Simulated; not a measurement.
# The 2H-WSeTe bilayer (2H stacking) between two gates, part 2 of 2

Aim: screening and gap of the neutral 2H-WSeTe bilayer (2H stacking) between oppositely charged gates.

Plane-wave DFT, PBE-D3(BJ), built-in PAW.

So far, gap along the path (eV): step 3 (gated layer, displacement field 0, start network) 0.840; step 5 (displacement field 1.81 V/nm) 0.729; step 6 (displacement field 2.71 V/nm) 0.673; step 7 (displacement field 3.62 V/nm) 0.616; step 8 (displacement field -1.81 V/nm) 0.946.

## Step 9: The series together

This step: plane-wave DFT, PBE-D3(BJ), built-in PAW; response to a displacement field between two gates.

The potential behind each gate is read from every run and counted from the uncharged case.

Numbers from this step:

```
electrostatic distance between the gates : 8.296 Å
geometric distance between the gates     : 20.15 Å
```

Electron's potential behind the upper gate less behind the lower, less the value without field. Table of step of the electron's potential energy between the gates by displacement field D/eps0:

```
displacement field D/eps0 (V/nm)  step of the electron's potential energy between the gates (eV)
                           -1.81                                                           -1.50
                            0.00                                                               0
                            0.90                                                           0.751
                            1.81                                                            1.50
                            2.71                                                            2.25
                            3.62                                                            3.00
```

The smaller of the gaps on the path and on the k-mesh, counted as 0 under 0.03 eV. The gap by displacement field D/eps0:

```
displacement field D/eps0 (V/nm)  gap (eV)
                           -1.81     0.946
                            0.00     0.840
                            0.90     0.785
                            1.81     0.729
                            2.71     0.673
                            3.62     0.616
```

By hand: 3.62 V/nm over the 20.15 Å between the sheets would give 7.29 V in vacuum; the run has 3.00 V, as over 8.29 Å.

## Step 10: The same run with other settings

This step: plane-wave DFT, PBE-D3(BJ), built-in PAW.

An input spoilt on purpose, to show how the run answers: it repeats the earlier run at 0.905 V/nm with scf.max_iter to 1.

Input file input.yaml:

```yaml
crystal:
  lattice:
    - [3.3915397778, 0.0, 0.0]
    - [-1.6957698889, 2.9371596055, 0.0]
    - [0.0, 0.0, 51.0517994257]
  atoms:
    - { symbol: Te, position: [0.3333333333, 0.6666666667, 0.4005735396] }
    - { symbol: W, position: [0.0, 0.0, 0.4374206305] }
    - { symbol: Se, position: [0.3333333333, 0.6666666667, 0.469397503] }
    - { symbol: Te, position: [0.0, 0.0, 0.5305688091] }
    - { symbol: W, position: [0.3333333333, 0.6666666667, 0.567448817] }
    - { symbol: Se, position: [0.0, 0.0, 0.5994264604] }
  periodic: [true, true, false]
  symmetry: { detect: true }
kpoints:
  mp_grid: { grid: [24, 24, 1] }
  band_path:
    path: [[0, 0, 0], [0.5, 0, 0], [0.33333333, 0.33333333, 0], [0, 0, 0]]
    npoints: 16
hamiltonian:
  xc: pbe
  dispersion: d3bj
scf:
  occupations: { method: fermi_dirac, width: 0.02585 }
  convergence: { dr2_threshold: 1.0e-10 }
  max_iter: 1
output:
  forces: true
  eigenvalues: true
  write_potential: true
  write_density: true
  volumetric_format: npy
external_charges:
  - { charge: 0, barrier: 10, axis: 3, height: 34.102, sigma: 0.25 }
  - { charge: -0.004981, axis: 3, height: 35.602, sigma: 0.5 }
  - { charge: 0, barrier: 10, axis: 3, height: 16.95, sigma: 0.25 }
  - { charge: 0.004981, axis: 3, height: 15.45, sigma: 0.5 }
```

Command:

```console
$ dft run input.yaml --threads 4 --pin off --max-ram 8192MiB --backend cpu --events-out ev --progress --plain --runs-dir out
```

It took 20 s on 4 threads of Intel Xeon Platinum 8375C at 2.90GHz (Ice Lake), shared host; peak memory 1.7 GiB.

The program's message: “Error: did not converge after 1 iterations: dr2 = 4.54e0 (threshold 1.00e-10), under the density mixer `msr1`, which `scf.mixing.algorithm: auto` chose by the deck's other keys (type `scf.mixing.algor …”

The fault put into the input: too few SCF iterations.

## Step 11: A changed input

Another changed input: it repeats the earlier run at 0.905 V/nm with scf.mixing.algorithm to anderson, scf.mixing.beta to 0.05, scf.mixing.ndim to 4 and basis.ecutwfc to 800 eV.

input.yaml, as its differences from that of step 10:

```diff
@@ -25,3 +25,3 @@
   convergence: { dr2_threshold: 1.0e-10 }
-  max_iter: 1
+  mixing: { algorithm: anderson, beta: 0.05, ndim: 4 }
 output:
@@ -37 +37,3 @@
   - { charge: 0.004981, axis: 3, height: 15.45, sigma: 0.5 }
+basis:
+  ecutwfc: "800 eV"
```

Wall time 5.2 min (4 threads); peak memory 4 GiB.

This step gave:

```yaml
gap_along_the_path: 0.7847 eV
smallest_direct_gap_along_the_path: 0.8830 eV
gap_the_smaller_of_path_and_mesh: 0.7847 eV
potential_beyond_the_upper_barrier_and_gate_less_the_barrier_from_the_fermi_level: 5.213 eV
```

Electronic bands along the path, in eV, zero at the Fermi level of the run, which the smearing sets inside the gap:

```
  point  band 43  band 44  band 45  band 46  band 47  band 48  band 49  band 50
      Γ    -1.13    -1.13    -0.95    -0.43     1.89     1.89     2.58     2.58
halfway    -2.03    -1.69    -1.38    -1.15     0.75     1.39     1.41     2.02
      M    -1.95    -1.53    -1.28    -0.86     1.23     1.29     1.87     2.01
halfway    -2.84    -2.35    -1.27    -0.61     0.97     1.55     1.66     1.91
      K    -3.04    -2.43    -1.02    -0.38     0.50     1.15     1.24     2.11
halfway    -2.11    -1.66    -1.49    -0.84     0.46     1.08     1.28     1.73
      Γ    -1.13    -1.13    -0.95    -0.43     1.89     1.89     2.58     2.58
```

```
                                                                                quantity  this run  earlier run  difference
                                                                 gap along the path (eV)    0.7847       0.7848     -1.3e-4
                                                 smallest direct gap along the path (eV)    0.8830       0.8830      1.3e-5
potential beyond the upper barrier and gate, less the barrier, from the Fermi level (eV)     5.213        5.214     -4.7e-4
```

Nothing in the table moves by 0.01 in its unit. The run took 42 SCF cycles against 20.

On this path the gap is indirect, 0.78 eV, with the valence top at K and the conduction bottom between K and Γ. The least direct gap is 0.88 eV.

## Step 12: Summary of results

```yaml
gap_with_uncharged_gates: 0.840 eV
electrostatic_distance_between_the_gates: 8.30 Å
geometric_distance_between_the_gates: 20.2 Å
gap_at_3p62_v_nm: 0.616 eV
```

**Reading.** The gap goes from 0.84 to 0.62 eV at 3.6 V/nm. The layers screen the field: the voltage is that of a vacuum gap 11.9 Å narrower than the real distance. The gates are charged sheets behind model barriers, not atoms. Gaps are the smaller of those on the path and on the mesh; band edges between these points would make them smaller still. Spin-orbit coupling is left out, which matters for the bands of elements this heavy.

[Logs are printed without paths, hosts, clocks, repeated set-up lines and the standing remarks that a program may print on its own settings, such as how far it seeks lower states.]

[Hosts, paths, dates, database ids (printed as entryN), source tags and the programs' standing remarks are cut or masked in the printed files.]

[Maps of the electrostatic potential energy from the program leave out the sawtooth potential of an applied field or a dipole correction, so their vacuum need not be flat; planar profiles and work functions include it.]
